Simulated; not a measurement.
# Sr3EuAl8Si8 (Eu on 25 % of the Sr sites, one arrangement): unfolded bands, part 2 of 3

Wanted: the spectral function A(k,E) of Sr3EuAl8Si8 (Eu on 25 % of the Sr sites, one arrangement) along the parent's path. Spin–orbit coupling is left out of the bands unless a step names it.

DFT, PBE+U, plane-wave PAW, default files, scalar-relativistic.

So far: The starting structure; Relaxing the atoms.

The structure was built from a prototype and need not be the compound's stable phase.

## 3. Effective bands

The supercell folds the bands of 4 small cells together. Projecting each state on the small cell's wave vectors undoes that and gives the initial-state part of what angle-resolved photoemission maps, without matrix elements.

File input.yaml:

```yaml
crystal:
  lattice:
    - [4.1880388328, -7.2538960424, 0.0]
    - [-4.1880388328, -7.2538960424, 0.0]
    - [-2.0940194164, 3.6269480212, -7.3941617075]
  atoms:
    - { symbol: Eu, position: [0.5, 0.5, 0.0], spin: 7.0 }
    - { symbol: Sr, position: [0.0, 0.5, 0.0] }
    - { symbol: Sr, position: [0.5, 0.0, 0.0] }
    - { symbol: Sr, position: [0.0, 0.0, 0.0] }
    - { symbol: Si, position: [0.1970439018, 0.3340518814, 0.7265767078] }
    - { symbol: Si, position: [0.6954809246, 0.3340518814, 0.7265767078] }
    - { symbol: Si, position: [0.196601106, 0.8321148109, 0.7253170229] }
    - { symbol: Si, position: [0.6956619973, 0.8331499424, 0.724473937] }
    - { symbol: Si, position: [0.3043380027, 0.1668500576, 0.275526063] }
    - { symbol: Si, position: [0.803398894, 0.1678851891, 0.2746829771] }
    - { symbol: Si, position: [0.3045190754, 0.6659481186, 0.2734232922] }
    - { symbol: Si, position: [0.8029560982, 0.6659481186, 0.2734232922] }
    - { symbol: Al, position: [0.0209940968, 0.3335227459, 0.3753933747] }
    - { symbol: Al, position: [0.520876532, 0.3335227459, 0.3753933747] }
    - { symbol: Al, position: [0.0204284119, 0.8330631185, 0.3739199424] }
    - { symbol: Al, position: [0.5204689247, 0.8331477241, 0.3740855735] }
    - { symbol: Al, position: [0.4795310753, 0.1668522759, 0.6259144265] }
    - { symbol: Al, position: [0.9795715881, 0.1669368815, 0.6260800576] }
    - { symbol: Al, position: [0.479123468, 0.6664772541, 0.6246066253] }
    - { symbol: Al, position: [0.9790059032, 0.6664772541, 0.6246066253] }
magnetization:
  spin_polarized: true
kpoints:
  mp_grid: { grid: [6, 6, 6] }
scf:
  occupations: { method: fermi_dirac, width: 0.05 }
  n_extra_bands: 23
hamiltonian:
  xc: pbe
  pseudopotentials: { kind: paw }
  hubbard: [{ species: Eu, l: f, u_eff: 6 }]
output:
  forces: true
  stress: true
  efg: { contact_densities: true }
  dos:
    projected:
      site_lists:
        Eu: [0]
        Sr: [1, 2, 3]
        Si: [4, 5, 6, 7, 8, 9, 10, 11]
        Al: [12, 13, 14, 15, 16, 17, 18, 19]
    de: 0.05
    e_range: [-30, 12]
    method: { smearing: { sigma: 0.1, scheme: gaussian } }
  eigenstates:
    kpoints:
      - [0.0, 0.0, 0.0]
      - [0.0, -0.1, 0.0]
      - [0.0, -0.2, 0.0]
      - [0.0, -0.3, 0.0]
      - [0.0, -0.4, 0.0]
      - [0.0, -0.5, 0.0]
      # [... 36 more points ...]
      - [0.444445, -0.27777667, -0.2222225]
      - [0.333334, -0.333332, -0.166667]
    e_range: [-9.0, 4.0]
    unfold: { supercell_matrix: [[0, -2, 0], [-2, -2, 0], [0, 1, -1]] }
```

On the command line:

```sh
> dft run input.yaml --threads 8 --pin off --max-ram 12288MiB --backend cpu --events-out ev --progress --plain --runs-dir out
```

Numbers of over 12 decimals in the logs are rounded to 6 here.

The program printed:

```text
[...]
Sr, Eu: output.efg is read without spin–orbit coupling, which moves field gradients at and beside such atoms by some per cent and up to a factor of two; PAW files take it under magnetization.noncollinear and magnetization.spin_orbit
[...]
Crystal: 20 atoms, lattice volume = 449.263 Å³
Basis set: ecut = 420 eV, 8745 PW (Γ), exchange–correlation on 120×120×120 points (8 copies of the dense FFT grid, shifted against one another)
Bands: 80, of which v1, the nominal top of the filled ones, is band 52 counted from 1 (51 counted from 0)
Symmetry: 4 space group operations
[...]
k-points: 68 of 216
[...]
SCF iter   1: F=—  HF=-28792.658457 eV  |F-HF|=—  |Δ(HF+E_count)|=         —  Δρ=2.13e-2 (↑2.13e-2 ↓1.85e-2)  dr2=1.34e1  dr2_m=4.08e-1  M=6.942 μB ∫|m|=7.100 μB  β_m=0.30  ethr=3.10e-3  ⟨swp⟩=9.4  Hψ=65219  notcnv=0  defer=986
[...]
SCF iter   8: F=—  HF=-28791.530303 eV  |F-HF|=—  |Δ(HF+E_count)|=   8.40e-5  Δρ=6.68e-5 (↑6.68e-5 ↓3.25e-5)  dr2=5.17e-5  dr2_m=4.77e-6  M=7.009 μB ∫|m|=7.301 μB  β_m=0.96  ethr=4.18e-7  ⟨swp⟩=2.0  Hψ=16903  notcnv=0  defer=2
Bands: 75, of which v1, the nominal top of the filled ones, is band 52 counted from 1 (51 counted from 0)
[...]
SCF iter   1: F=—  HF=-28791.530311 eV  |F-HF|=—  |Δ(HF+E_count)|=         —  Δρ=4.59e-5 (↑4.59e-5 ↓3.24e-5)  dr2=4.96e-5  dr2_m=1.88e-6  M=7.009 μB ∫|m|=7.300 μB  ethr=5.18e-8  ⟨swp⟩=4.6  Hψ=104677  notcnv=0  defer=1
iteration 1: the SCF starts in the orbital order of the open f shells that the search before it chose, by its bands or by converging an SCF in each of two, with that order's moments; no other order was found more than 0.2 meV higher (one found slightly lower counts as degenerate)
[...]
SCF iter   2: F=—  HF=-28791.530368 eV  |F-HF|=—  |Δ(HF+E_count)|=         —  Δρ=7.08e-5 (↑7.08e-5 ↓3.41e-5)  dr2=1.96e-4  dr2_m=3.38e-6  M=7.009 μB ∫|m|=7.301 μB  β_m=0.30  ethr=4.81e-8  ⟨swp⟩=2.2  Hψ=17428  notcnv=0
[...]
SCF iter   7: F=-28791.530317 eV  HF=-28791.530317 eV  |F-HF|=2.42e-9  |Δ(HF+E_count)|=  2.98e-10  Δρ=5.37e-7 (↑5.37e-7 ↓5.19e-7)  dr2=8.51e-9  dr2_m=1.88e-11  M=7.009 μB ∫|m|=7.301 μB  ethr=9.71e-11  ⟨swp⟩=7.2  Hψ=50908  notcnv=0
SCF 1 converged in 7 iterations: F = -28791.530317 eV  dr2 = 8.51e-9
[...]
NSCF: frozen V_eff on 44 k-points
SCF converged after 15 iterations (8 of them in the search for the orbital order of the open f shells)
Magnetization: 7.0091 μB (55.0046 up, 47.9954 down)
Absolute magnetization: 7.3022 μB (∫|ρ↑−ρ↓|, with the PAW one-centre terms)
[...]
Per-site moments (μB) at R_I (Å): [(6.893724, 1.297509), (0.00168983, 1.301099), (-0.000320205, 1.301779), (-0.000320205, 1.301779), (-0.00765212, 1.042128), (-0.00765212, 1.042128), (-0.011348, 1.042341), (-0.000942966, 1.042727), (-0.000942966, 1.042727), (-0.011348, 1.042341), (-0.00765212, 1.042128), (-0.00765212, 1.042128), (-0.00192598, 1.042188), (-0.00192598, 1.042188), (-0.00350997, 1.046325), (-0.000921606, 1.042128), (-0.000921606, 1.042128), (-0.00350997, 1.046325), (-0.00192598, 1.042188), (-0.00192598, 1.042188)]
Free energy (F): -28791.530317 eV
[...]
Internal energy: -28791.509873 eV  (E = F + TS)
E sigma→0 (E₀):  -28791.520095 eV
Entropy (-TS):   -0.020444 eV (-1.022 meV/atom)
Fermi energy:    7.131312 eV
[...]
--- Forces (eV/Å), atoms counted from 1 ---
  atom   1  Eu     0.00000000     0.00000000     0.00000000
  atom   2  Sr     0.00000000     0.00000000     0.00000000
  atom   3  Sr    -0.00000000     0.00000000     0.00000000
  atom   4  Sr     0.00000000     0.00000000     0.00000000
  atom   5  Si    -0.00146935    -0.00523850     0.01519572
  atom   6  Si    -0.00527134     0.00134676     0.01519572
  atom   7  Si     0.00456661     0.00263653     0.01801842
  atom   8  Si     0.00130024     0.00075069     0.02171012
  atom   9  Si    -0.00130024    -0.00075069    -0.02171012
  atom  10  Si    -0.00456661    -0.00263653    -0.01801842
  atom  11  Si     0.00527134    -0.00134676    -0.01519572
  atom  12  Si     0.00146935     0.00523850    -0.01519572
  atom  13  Al     0.00258275     0.00662275     0.02781345
  atom  14  Al     0.00702685    -0.00107464     0.02781345
  atom  15  Al    -0.00655075    -0.00378208     0.01730688
  atom  16  Al    -0.00196949    -0.00113708     0.01538050
  atom  17  Al     0.00196949     0.00113708    -0.01538050
  atom  18  Al     0.00655075     0.00378208    -0.01730688
  atom  19  Al    -0.00702685     0.00107464    -0.02781345
  atom  20  Al    -0.00258275    -0.00662275    -0.02781345
  max |Σ_I F_I| component: 6.94e-18 eV/Å
--- Stress (GPa, compression-positive) ---
        0.557507      -0.003184      -0.000459
       -0.003184       0.561184      -0.000265
       -0.000458      -0.000265       0.177401
  P = ⅓ Tr σ = 0.4320 GPa (4.320 kbar)
--- PAW observables at the nuclei: V_zz in 10²¹ V/m², potentials from the cell's mean, atoms counted from 1 ---
  atom   1  Eu V_zz =    -1.403947   η = 0.1617   by run symmetry: allowed
            electrostatic potential = -11494.417629 V   contact ρ = 3677733.632253 e/Å³   contact ρ_s (e/Å³): all electrons +6.584439, valence +66.851757
  atom   2  Sr V_zz =    -0.663959   η = 0.5410   by run symmetry: allowed
[...]
atom   3  Sr V_zz =    -0.675811   η = 0.4750   by run symmetry: allowed
[...]
atom   4  Sr V_zz =    -0.675811   η = 0.4750   by run symmetry: allowed
[...]
atom   5  Si V_zz =    -0.246045   η = 0.4223   by run symmetry: allowed
[...]
atom   6  Si V_zz =    -0.246045   η = 0.4223   by run symmetry: allowed
[...]
atom   7  Si V_zz =    -0.223533   η = 0.6077   by run symmetry: allowed
[...]
atom   8  Si V_zz =    -0.286184   η = 0.1492   by run symmetry: allowed
[...]
atom   9  Si V_zz =    -0.286184   η = 0.1492   by run symmetry: allowed
[...]
atom  10  Si V_zz =    -0.223533   η = 0.6077   by run symmetry: allowed
[...]
atom  11  Si V_zz =    -0.246045   η = 0.4223   by run symmetry: allowed
[...]
atom  12  Si V_zz =    -0.246045   η = 0.4223   by run symmetry: allowed
[...]
atom  13  Al V_zz =    +0.331081   η = 0.0259   by run symmetry: allowed
[...]
atom  14  Al V_zz =    +0.331081   η = 0.0259   by run symmetry: allowed
[...]
atom  15  Al V_zz =    +0.270844   η = 0.0208   by run symmetry: allowed
[...]
atom  16  Al V_zz =    +0.311899   η = 0.0099   by run symmetry: allowed
[...]
atom  17  Al V_zz =    +0.311899   η = 0.0099   by run symmetry: allowed
[...]
atom  18  Al V_zz =    +0.270844   η = 0.0208   by run symmetry: allowed
[...]
atom  19  Al V_zz =    +0.331081   η = 0.0259   by run symmetry: allowed
[...]
atom  20  Al V_zz =    +0.331081   η = 0.0259   by run symmetry: allowed
[...]
--- Band table (eV; the first three rows and the last of 136) ---
  k-point 0 ↑: bands = [... 48 lower, 6.3206, 6.3430, 6.3836, 6.3892, 6.9097, 7.0384, 7.4542, 7.4568, ... 19 higher]
  k-point 1 ↑: bands = [... 48 lower, 5.9991, 6.0537, 6.2773, 6.2799, 6.5629, 6.9814, 7.1592, 7.1902, ... 19 higher]
  k-point 2 ↑: bands = [... 48 lower, 6.0248, 6.0327, 6.0643, 6.0672, 6.2788, 6.9474, 6.9544, 6.9678, ... 19 higher]
  k-point 67 ↓: bands = [... 48 lower, 8.1410, 8.1650, 8.2899, 8.6713, 8.9423, 8.9593, 9.2102, 9.3844, ... 19 higher]
Occupation matrices written to <dir>
```

The job ended after 2.3 min (8 threads of Intel Xeon at 2.60GHz (Ice Lake), shared host; peak memory 5 GiB; 17 min of CPU time).

The column dr2 measures how far the density is from self-consistency, as an energy; F and HF (Harris–Foulkes) agree once it is small.

Numbers from this step:

```
pressure                                       : 0.4320 GPa
zero of energy                                 : Fermi level
share of occupied states in no projected shell : 0.0117 of the occupied states in the window
DOS at the Fermi level                         : 2.449 states/eV/cell
```

A(k,E), total, spin up over k along the path and E. Zero: Fermi level.

Values in eV⁻¹, 12 rows by 16 columns, each cell a mean:
```
3.37 2.41 1.64 1.27 1.27 1.70 2.32 2.21 3.10 3.09 2.05 2.11 1.21 1.42 1.19 0.54
1.77 1.04 0.45 0.55 0.80 0.68 0.53 1.38 1.80 1.22 1.06 0.98 1.55 1.20 1.53 1.57
2.29 1.06 0.76 0.49 0.46 0.14 0.16 0.42 1.81 2.25 1.21 0.66 1.09 1.68 1.03 0.27
1.37 1.74 1.27 0.96 0.31 0.22 0.40 1.23 1.50 1.72 2.35 1.26 1.27 1.66 0.91 0.28
2.21 2.09 2.08 2.12 2.09 1.99 2.11 1.95 2.17 2.45 2.32 2.85 1.91 1.40 1.88 2.05
1.25 1.70 1.98 2.82 2.40 2.34 2.00 1.94 1.40 1.07 1.66 1.87 2.31 2.44 2.23 2.11
0.18 0.70 1.03 0.43 0.84 0.44 1.10 1.08 0.30 0.28 0.90 1.31 0.82 0.35 0.73 0.93
0.66 1.04 0.96 0.90 1.01 1.32 1.19 1.14 0.73 0.69 0.19 0.26 0.94 0.63 0.52 0.95
0.34 0.16 0.61 0.82 0.96 1.33 0.87 0.20 0.28 0.20 0.06 0.07 0.46 1.23 1.40 1.34
0.07 0.08 0.14 0.32 0.26 0.19 0.18 0.09 0.07 0.06 0.05 0.05 0.11 0.26 0.25 0.19
0.18 0.39 0.74 0.78 0.81 0.88 0.84 0.56 0.21 0.12 0.06 0.10 0.47 0.84 0.86 0.85
0.75 0.56 0.31 0.95 1.01 0.98 0.65 0.38 0.72 0.77 0.66 0.76 0.50 0.73 0.91 1.01
```
Columns: k along the path (Å⁻¹) from 0 to 4.16 (not evenly spaced); rows upwards: E (eV) from -8.7 to 2.79.

A(k,E), total, spin dn over k along the path and E. Zero: Fermi level.

Values in eV⁻¹, 12 rows by 16 columns, each cell a mean:
```
3.47 2.34 1.67 1.42 1.37 1.64 2.30 2.16 3.16 3.19 2.19 2.10 1.03 1.33 1.13 0.54
1.73 0.99 0.37 0.43 0.70 0.58 0.41 1.30 1.79 1.12 0.90 0.97 1.55 1.14 1.56 1.57
2.22 0.97 0.78 0.51 0.42 0.12 0.13 0.37 1.71 2.23 1.19 0.61 1.03 1.66 0.93 0.20
1.39 1.69 1.18 0.84 0.22 0.15 0.33 1.18 1.51 1.68 2.16 1.19 1.23 1.58 0.79 0.19
1.49 1.40 1.31 1.42 1.45 1.34 1.37 1.18 1.46 1.76 1.72 2.16 1.11 0.64 1.20 1.36
0.40 0.84 1.24 2.00 1.53 1.45 1.21 1.18 0.54 0.21 0.80 1.02 1.53 1.64 1.41 1.30
0.12 0.64 0.96 0.35 0.77 0.38 1.04 1.03 0.24 0.23 0.85 1.24 0.77 0.28 0.65 0.84
0.69 1.01 0.90 0.88 0.99 1.31 1.15 1.08 0.74 0.68 0.15 0.22 0.90 0.63 0.52 0.95
0.29 0.14 0.60 0.81 0.94 1.30 0.85 0.18 0.24 0.17 0.05 0.06 0.44 1.20 1.37 1.29
0.07 0.07 0.14 0.30 0.25 0.19 0.17 0.09 0.07 0.06 0.04 0.05 0.10 0.24 0.23 0.18
0.19 0.40 0.74 0.77 0.81 0.88 0.83 0.57 0.22 0.12 0.06 0.10 0.48 0.84 0.86 0.84
0.74 0.54 0.30 0.95 1.01 0.98 0.65 0.37 0.71 0.77 0.67 0.76 0.48 0.72 0.90 1.01
```
Columns: k along the path (Å⁻¹) from 0 to 4.16 (not evenly spaced); rows upwards: E (eV) from -8.7 to 2.79.

Peaks of A(k,E) at the labelled points: for each region the eleven nearest the zero at most, each over 6 % of that point's highest, and the highest may be left out; weight and spread sum the levels within three half widths or 0.3 eV, so near peaks share levels. Peaks of the spectral function, the first 40 of 47 rows:

```
point  weight on  E (eV)  A (1/eV)  weight near the peak  rms spread of levels (eV)
    Γ      total   -8.08     3.206                 1.999                      0.014
    Γ      total    -4.8     3.215                 2.001                      0.034
    Γ      total      -2     3.217                 1.758                      0.086
    Γ      total   -1.28     6.857                 4.049                      0.058
    Γ      total     0.3     7.652                 6.991                      0.293
    Γ      total    0.94     5.568                  3.99                      0.143
    Γ      total    2.28     7.652                 10.21                      0.261
    Γ      total    2.76     10.85                 11.97                      0.304
    M      total   -8.44     3.408                     2                      0.008
    M      total   -7.64     3.434                 2.001                       0.01
    M      total    -5.7     3.361                     2                      0.005
    M      total   -4.42      3.38                 1.995                      0.017
    M      total   -2.36     7.298                 7.685                      0.195
    M      total   -2.08     7.603                 7.685                      0.195
    M      total    -1.2     3.845                 2.044                      0.064
    M      total    -0.2     3.456                  2.05                      0.092
    M      total    1.94     3.315                 3.988                      0.281
    M      total    2.48     3.686                 3.138                      0.242
    K      total    -7.8     6.424                 3.999                      0.005
    K      total   -5.06     6.626                 3.996                      0.005
    K      total   -4.26     3.659                 2.002                      0.016
    K      total      -2     10.74                 7.657                       0.09
    K      total     1.8     3.495                 2.029                      0.055
    K      total     2.8     6.245                 4.141                      0.127
    A      total   -8.64     3.204                     2                      0.008
    A      total   -3.42      3.34                 1.981                      0.027
    A      total    -2.1     5.065                 3.825                      0.128
    A      total   -1.02     6.952                  3.95                      0.043
    A      total   -0.34     7.182                 4.063                      0.064
    A      total    0.38     3.976                 2.045                      0.075
    A      total       2     7.672                 5.984                      0.126
    L      total   -8.54     3.328                 2.001                      0.005
    L      total   -7.44     3.365                 1.999                      0.005
    L      total   -5.52     3.723                 3.997                      0.252
    L      total   -5.04     3.722                 3.999                      0.253
    L      total    -2.5     6.915                 5.578                       0.23
    L      total      -2     3.649                 5.787                      0.243
    L      total   -0.78     6.464                 3.969                      0.051
    L      total    0.46     6.083                 3.971                       0.07
    L      total    1.74     4.083                 4.014                      0.213
```

The DOS has structure finer than the step of the table below, so its rows give means over 1 eV, whole bins alone (the curve runs from -21.1 to 2.52 eV). Peaks (eV: height): total -19.3: 15.6, -17.3: 74.2, -7.5: 18.0, -2.0: 33.4; Si 3p -5.4: 4.42, -4.0: 4.18, -2.5: 8.47, -1.2: 10.9; Al 3p -7.5: 6.16, -2.6: 6.00, 1.6: 3.80, 2.0: 4.13; Si 3s -8.6: 3.71, -7.5: 10.6, -4.0: 1.69; Al 3s -5.4: 3.77, -4.6: 1.96, 1.2: 2.11, 1.6: 1.92.

* holds the states left over by the projection beside any projected weight of its own, shared among the starred shells. Table of DOS by E, zero at the Fermi level; means over each step; 7 of 14 lines; values in states/eV/cell:

```
E (eV)   total    Si 3p    Al 3p    Si 3s    Al 3s    Eu 4f   Eu 5d
   -20  0.0182   2.1e-4   1.0e-4   4.1e-5   9.7e-6        0       0
   -19    2.98   0.0340   0.0160  0.00656  0.00150        0  9.4e-6
   -18   0.141  0.00262  0.00140   7.2e-4   1.5e-4        0  1.8e-4
   -17    20.9    0.280    0.137   0.0590   0.0144   3.4e-4  0.0191
   -16       0        0        0        0        0        0       0
   -15       0        0        0        0        0        0       0
   -14       0        0        0        0        0        0       0
   -13       0        0        0        0        0        0       0
   -12       0        0        0        0        0        0       0
   -11  2.3e-4   1.3e-5   8.5e-6   8.1e-5   8.0e-5        0       0
   -10    2.15    0.183    0.308    0.761    0.685   2.1e-4  0.0204
    -9    4.30    0.383     1.05     1.65    0.993  0.00110  0.0758
    -8    7.31    0.219     2.22     3.81    0.604  0.00338   0.120
    -7    2.24   0.0216    0.770     1.32   0.0261  0.00167  0.0398
    -6    1.10    0.482    0.129   0.0462    0.389   5.9e-4  0.0256
    -5    6.82     2.98    0.768    0.543     2.15  0.00948   0.132
    -4    7.68     3.29     1.53     1.21     1.04   0.0315   0.146
    -3    8.26     3.91     3.04    0.300    0.374    0.109   0.154
    -2    18.0     6.42     3.51    0.335    0.267     6.60   0.362
    -1    11.1     7.57     1.83    0.200    0.118    0.214   0.434
     0    3.36     1.72    0.589    0.137    0.297   0.0171   0.225
     1    7.26    0.891     1.92    0.423     1.40   0.0106   0.851
     2    12.0     1.97     3.35    0.699     1.55   0.0193   0.967
```

Sums over each group's atoms; a table of it gives point samples, which can step over narrow peaks. The DOS of the group by E, zero at the Fermi level; 7 of 11 lines; values in states/eV:

```
E (eV)  Si: Si 3p  Al: Al 3p  Si: Si 3s  Al: Al 3s  Eu: Eu 4f  Eu: Eu 5d  Sr: Sr 5s
   -12          0          0          0          0          0          0          0
   -10      0.237      0.330       1.03      0.983     2.3e-4     0.0199      0.193
    -8      0.126       1.37       2.42      0.498    0.00180     0.0504      0.160
    -6     0.0129    0.00354    0.00155     0.0101          0     9.9e-4     3.2e-4
    -4       3.72       1.70       1.47       1.01     0.0352      0.180      0.266
    -2       5.48       2.90      0.267      0.245       19.4      0.293      0.136
     0       1.18      0.431      0.120      0.281    0.00992      0.162     0.0100
     2       2.35       3.73      0.696       1.82     0.0217       1.08      0.579
```

(Continued in part 3 of 3.)

[Logs are printed without paths, hosts, clocks, repeated set-up lines and the standing remarks that a program may print on its own settings, such as how far it seeks lower states.]

[Hosts, paths, dates, database ids (printed as entryN), source tags and the programs' standing remarks are cut or masked in the printed files.]

[Maps of the electrostatic potential energy from the program leave out the sawtooth potential of an applied field or a dipole correction, so their vacuum need not be flat; work functions include it.]
